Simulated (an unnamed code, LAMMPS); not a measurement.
# Glassy 75SiO2-25K2O (mol %) (60 atoms): a short ab initio trajectory, part 2 of 2

Aim: follow glassy 75SiO2-25K2O (mol %) (60 atoms) for a short time with forces from DFT, then look at structure and electrons in the last frame.

unnamed code; Kohn-Sham DFT, revPBE, PAW (set soft_2), plane waves.

The cell: 15 Si, 10 K and 35 O. The quench rate of 50 K/ps is orders of magnitude faster than experiment. The network of bonds at the start is that of the classical potential that made the cell. The Brillouin zone is sampled at Γ only, in a cell whose shortest periodic width is 10 Å.

So far, density (g/cm³): step 5 (local order late in the run) 2.31.

**6. Single point at the last frame**

The last frame is solved once more, with the analyses that the dynamics left out.

Contents of input.yaml:

```yaml
crystal:
  lattice:
    - [9.95027, 0.0, 0.0]
    - [0.0, 9.95027, 0.0]
    - [0.0, 0.0, 9.95027]
  atoms:
    - { symbol: Si, position: [0.85475, 0.63746, 0.62134] }
    - { symbol: Si, position: [0.01608, 0.8716, 0.73475] }
    - { symbol: Si, position: [0.34126, 0.26609, 0.42444] }
    - { symbol: Si, position: [0.23492, 0.01384, 0.5781] }
    - { symbol: Si, position: [0.22463, 0.8327, 0.33089] }
    - { symbol: Si, position: [0.82743, 0.90857, 0.97965] }
    - { symbol: Si, position: [0.51509, 0.02234, 0.74561] }
    - { symbol: Si, position: [0.68211, 0.87604, 0.51406] }
[... 48 atom lines left out ...]
    - { symbol: O, position: [0.71674, 0.52525, 0.00788] }
    - { symbol: O, position: [0.25811, 0.40692, 0.4211] }
    - { symbol: O, position: [0.12441, 0.2087, 0.13546] }
    - { symbol: O, position: [0.10198, 0.63649, 0.05668] }
kpoints:
  mp_grid: { grid: [1, 1, 1] }
hamiltonian:
  xc: revpbe
scf:
  occupations: { method: gaussian, width: 0.05 }
output:
  forces: true
  stress: true
  populations: intrinsic
  dos:
    method: { smearing: { sigma: 0.1 } }
    de: 0.1
    projected: { site_lists: { K: [K], O: [O], Si: [Si] } }
  eigenvalues: true
  write_density: true
  write_potential: true
  volumetric_format: npy
  elf: true
```

Launch:

```console
dft run input.yaml --threads 4 --pin off --max-ram 8192MiB --backend cpu --events-out ev --progress --plain --runs-dir out
```

Wall time 18 s (4 threads of Arm Neoverse N1, shared host); peak memory 1.1 GiB.

Numbers from this run:

| Item | Value |
| --- | --- |
| free energy | -44945.4202 eV |
| free energy per atom | -749.0903 eV/atom |
| SCF cycles | 10 |
| pressure | 0.7121 GPa |
| r.m.s. force component | 0.7329 eV/Å |
| longest force | 2.98 eV/Å |
| Fermi energy | 5.239 eV |
| gap (highest filled to lowest empty level) | 3.285 eV |

Neighbours are counted within 2.16 Å (O-Si), 3.43 Å (O-K), the cutoffs taken from the dynamics.

Length of the force by element and coordination:

| element | coordination | atoms | mean length of the force (eV/Å) | spread | least | most |
| --- | --- | --- | --- | --- | --- | --- |
| K | all | 10 | 0.339 | 0.121 | 0.113 | 0.517 |
| K | 1 | 1 | 0.278 | 0 | 0.278 | 0.278 |
| K | 4 | 3 | 0.311 | 0.0848 | 0.208 | 0.416 |
| K | 5 | 1 | 0.517 | 0 | 0.517 | 0.517 |
| K | 6 | 2 | 0.313 | 0.200 | 0.113 | 0.513 |
| K | 7 | 3 | 0.344 | 0.0391 | 0.288 | 0.375 |
| O | all | 35 | 1.08 | 0.574 | 0.103 | 2.36 |
| O | 2 | 9 | 0.988 | 0.360 | 0.285 | 1.37 |
| O | 3 | 15 | 1.19 | 0.631 | 0.103 | 2.36 |
| O | 4 | 7 | 0.910 | 0.519 | 0.246 | 1.89 |
| O | 5 | 4 | 1.21 | 0.700 | 0.425 | 2.34 |
| Si | all | 15 | 1.56 | 0.649 | 0.516 | 2.98 |

Intrinsic-atomic-orbital charges by element and coordination:

```
element  coordination  atoms  mean charge (e)  spread   least    most
      K           all     10            0.875  0.0097   0.864   0.900
      K             1      1            0.900       0   0.900   0.900
      K             4      3             0.87  0.0031   0.867   0.874
      K             5      1            0.864       0   0.864   0.864
      K             6      2            0.876  0.0026   0.873   0.878
      K             7      3            0.875  0.0056   0.868   0.880
      O           all     35           -0.964  0.0869   -1.12  -0.890
      O             2      9           -0.903  0.0096  -0.922  -0.890
      O             3     15           -0.921  0.0411   -1.07  -0.895
      O             4      7            -1.05  0.0732   -1.12  -0.930
      O             5      4            -1.11  0.0128   -1.12   -1.09
     Si           all     15             1.67   0.052    1.54    1.74
```

Density of states as counts of states in windows of 1 eV (from the Fermi level), total and the larger projections:

```csv
from (eV),to (eV),total,O p,Si p,K p
-18,-17,5.3,0.1,0.7,0.1
-17,-16,0.0,0.0,0.0,0.0
-16,-15,2.4,0.0,0.0,2.4
-15,-14,22.0,0.1,0.0,21.7
-14,-13,35.6,0.4,0.1,34.9
-13,-12,0.0,0.0,0.0,0.0
-12,-11,5.4,3.5,0.3,0.0
-11,-10,6.7,4.5,0.5,0.0
-10,-9,11.7,8.2,1.4,0.0
-9,-8,12.9,9.7,2.4,0.0
-8,-7,13.5,10.4,2.6,0.0
-7,-6,16.8,13.7,1.7,0.1
-6,-5,31.8,27.3,2.1,0.1
-5,-4,41.1,37.3,1.5,0.1
-4,-3,34.3,32.0,0.9,0.1
-3,-2,31.1,29.2,0.9,0.1
-2,-1,4.7,4.4,0.2,0.0
-1,1,0.0,0.0,0.0,0.0
1,2,2.0,0.0,0.0,0.0
2,3,0.0,0.0,0.0,0.0
3,4,10.6,0.8,0.8,0.1
4,5,21.3,1.7,4.6,0.0
```

Between -26 and -18 eV lie 65 more states.

The stored curve holds about 340 of the 360 electrons; the rest, give or take the few that broadening carries across the Fermi level, lie in deeper levels below its range.

The levels nearest the highest filled one (over half full), pooled over k-points and spins:

```
level less the highest filled one (eV)  occupation
                                -0.608           2
                                -0.534           2
                                -0.488           2
                                -0.424           2
                                -0.118           2
                                     0           2
                                  3.29           0
                                  4.77           0
                                  4.87           0
                                  5.16           0
                                  5.39           0
                                  5.53           0
```

Electrostatic potential energy in the bc plane at fractional x = 0.341, with atoms of Si and K and O within 0.2 Å of it. With pseudopotentials it is smooth inside the atoms' cores, unlike the true potential.

Values in eV, 13 rows by 16 columns, each cell a mean:
```
  5   8   9   8   7   6   6   7   8   8   7  -7 -21  -5  -8  -1
  9   9   9   8   6   4   4   7   9   9   8   7   8   7   6   7
  7   9   9   7   4  -2  -4   4   9   9   9   9   9   9   9   9
-31 -11   9   8   5   0  -1   4   7   8   8   8   9   9   9  -2
-22  -5   8   8   7   6   5   6   6   5   6   7   9   9   8   0
  0   4   7   6   5   6   8   7   6   5   5   7   9   9   7   3
  4   6   4 -12 -25  -7   7   9   8   7   7   8   8   8   7   6
  7   7   2 -28 -39 -22   5   9   9   8   8   7   6   5   6   7
  8   8   3 -13 -14  -1   7   9   8   8   5 -21 -17   1   3   7
  6   4 -13 -36  -8   7   6   2   1   5   3 -25 -19   3   5   7
  5  -2  -5  -6   6   7   0 -26 -32  -7   6   7   7   7   7   7
-11  -8   2   6   7   6  -1 -28 -34  -9   6   8   7   4   1   3
-33 -21   8   8   7   6   4   1   0   4   7 -11 -30 -12 -20 -10
```
Columns run along b (10.0 Å; values clipped at the 3rd and 97th percentile), rows up along c (10.0 Å). Atoms in or near the plane, at fractional coordinates: Si at (0.27, 0.42), K at (0.50, 0.14), O at (0.73, 0.29), O at (0.03, 0.69), O at (0.76, 0.00), O at (0.04, 0.05).

Valence density in the bc plane at fractional x = 0.341, with atoms of Si and K and O within 0.2 Å of it. It is the smooth field of the valence electrons, not physical close to the nuclei.

Values in e/Å³, 13 rows by 16 columns, each cell a mean:
```
0.5 0.3 0.1 0.0 0.0 0.0 0.0 0.0 0.1 0.1 0.2 1.5 3.1 0.9 0.2 0.2
0.0 0.0 0.0 0.0 0.0 0.1 0.1 0.1 0.1 0.1 0.1 0.1 0.2 0.1 0.1 0.1
0.4 0.2 0.0 0.0 0.1 0.4 0.5 0.2 0.1 0.1 0.0 0.0 0.0 0.0 0.0 0.1
4.8 1.9 0.1 0.0 0.1 0.3 0.4 0.1 0.0 0.0 0.0 0.0 0.0 0.0 0.1 1.1
3.0 1.3 0.1 0.0 0.0 0.0 0.0 0.0 0.0 0.0 0.0 0.0 0.0 0.0 0.1 0.8
0.3 0.2 0.1 0.1 0.1 0.1 0.0 0.0 0.0 0.0 0.0 0.0 0.0 0.1 0.1 0.2
0.1 0.1 0.3 0.3 0.2 0.3 0.3 0.2 0.0 0.0 0.0 0.0 0.1 0.2 0.2 0.1
0.0 0.1 0.2 0.3 0.1 0.5 0.7 0.3 0.1 0.0 0.1 0.2 0.2 0.2 0.1 0.0
0.0 0.1 0.5 1.3 0.6 0.2 0.2 0.1 0.0 0.0 0.5 3.2 2.4 0.4 0.1 0.0
0.1 0.2 1.7 4.7 1.5 0.1 0.1 0.2 0.3 0.1 0.6 3.7 2.7 0.4 0.1 0.1
0.2 0.3 0.6 1.1 0.4 0.1 0.3 2.3 2.9 0.7 0.1 0.2 0.2 0.1 0.1 0.1
1.8 1.4 0.3 0.1 0.0 0.0 0.3 2.4 3.0 0.8 0.1 0.2 0.3 0.2 0.1 0.4
4.2 3.0 0.3 0.0 0.0 0.0 0.0 0.2 0.3 0.1 0.2 2.0 4.2 1.3 0.3 0.9
```
Columns run along b (10.0 Å), rows up along c (10.0 Å). Atoms in or near the plane, at fractional coordinates: Si at (0.27, 0.42), K at (0.50, 0.14), O at (0.73, 0.29), O at (0.03, 0.69), O at (0.76, 0.00), O at (0.04, 0.05).

Mean intrinsic-atomic-orbital charges: K +0.88, O -0.96, Si +1.67 e.

A closer look about O31, which has 4 bonded neighbours where the commonest count for O is 3: 8 atoms, nearest first, numbered in the order of the input, with positions taken from that point.

```csv
atom,x,y,z,distance (Å),bonds,intrinsic-atomic-orbital charge (e),Fx,Fy,Fz (eV/Å)
O31,0.00,0.00,0.00,0.00,4,-1.08,-0.16,0.95,0.25
Si11,-0.33,1.41,0.72,1.61,4,1.65,-0.20,-0.18,-0.44
O60,-1.28,0.94,2.04,2.59,3,-0.93,0.62,-1.04,-0.49
K23,-0.26,0.53,-2.58,2.65,6,0.87,-0.08,0.03,-0.07
K20,1.97,-1.66,-0.78,2.69,4,0.87,-0.35,0.15,-0.17
O52,0.96,2.18,1.46,2.80,3,-0.91,-0.77,-0.53,-0.23
O50,-1.07,2.67,-0.12,2.88,3,-0.89,1.39,-1.67,0.87
K24,1.23,-0.41,2.89,3.16,7,0.88,-0.22,-0.28,0.08
```

The column of bonds counts only the pairs O-Si within 2.16 Å, O-K within 3.43 Å; other neighbours, such as metal atoms beside each other in a compound, aren't counted, and periodic images can show an atom twice.

**7. What came out**

* mean temperature, second half: 277.3 K
* temperature swing, second half: 26.08 K
* slope of the conserved energy against time, by least squares: -0.2367 meV/atom/ps
* free energy per atom: -749.0903 eV/atom
* pressure: 0.7121 GPa
* r.m.s. force component: 0.7329 eV/Å
* gap (highest filled to lowest empty level): 3.285 eV
* wall time of the 3 DFT runs: 52 min

**Reading.** Over the second half of 590 fs the temperature averages 277 K with swings of 26 K r.m.s. The conserved energy stays within 0.30 meV/atom, peak to peak. The count of bonds goes from 110 in the first frame to 111 in the last, by one set of cutoffs: 6 pairs passed out of them and 7 came within. The run spans 0.59 ps, too short for its means to be equilibrium values. With the cutoffs above, 30 % of K atoms have 4 and as many 7, 43 % of O atoms have 3 and all Si atoms have 4 bonded neighbours. 71 % of the oxygens bridge two formers (Si) and 29 % are non-bridging. The highest filled and lowest empty levels differ by 3.29 eV (at Γ alone); a semilocal functional tends to put such gaps too low. In a disordered cell it changes from sample to sample, and tail or defect levels can set it.

**Limits.** The starting topology of bonds comes from the classical model; in DFT 6 of its 110 bonded pairs passed out of the cutoffs and 7 came within them. The stress is far from hydrostatic: its diagonal is 1.4, -1.7, 2.4 GPa, compression counted positive. The pressure of a single frame lacks the kinetic term, about 0.23 GPa here.

[Logs are printed without paths, hosts, clocks, repeated set-up lines and the standing remarks that a program may print on its own settings, such as how far it seeks lower states.]

[Hosts, paths, dates, database ids (printed as entryN), source tags and the programs' standing remarks are cut or masked in the printed files.]
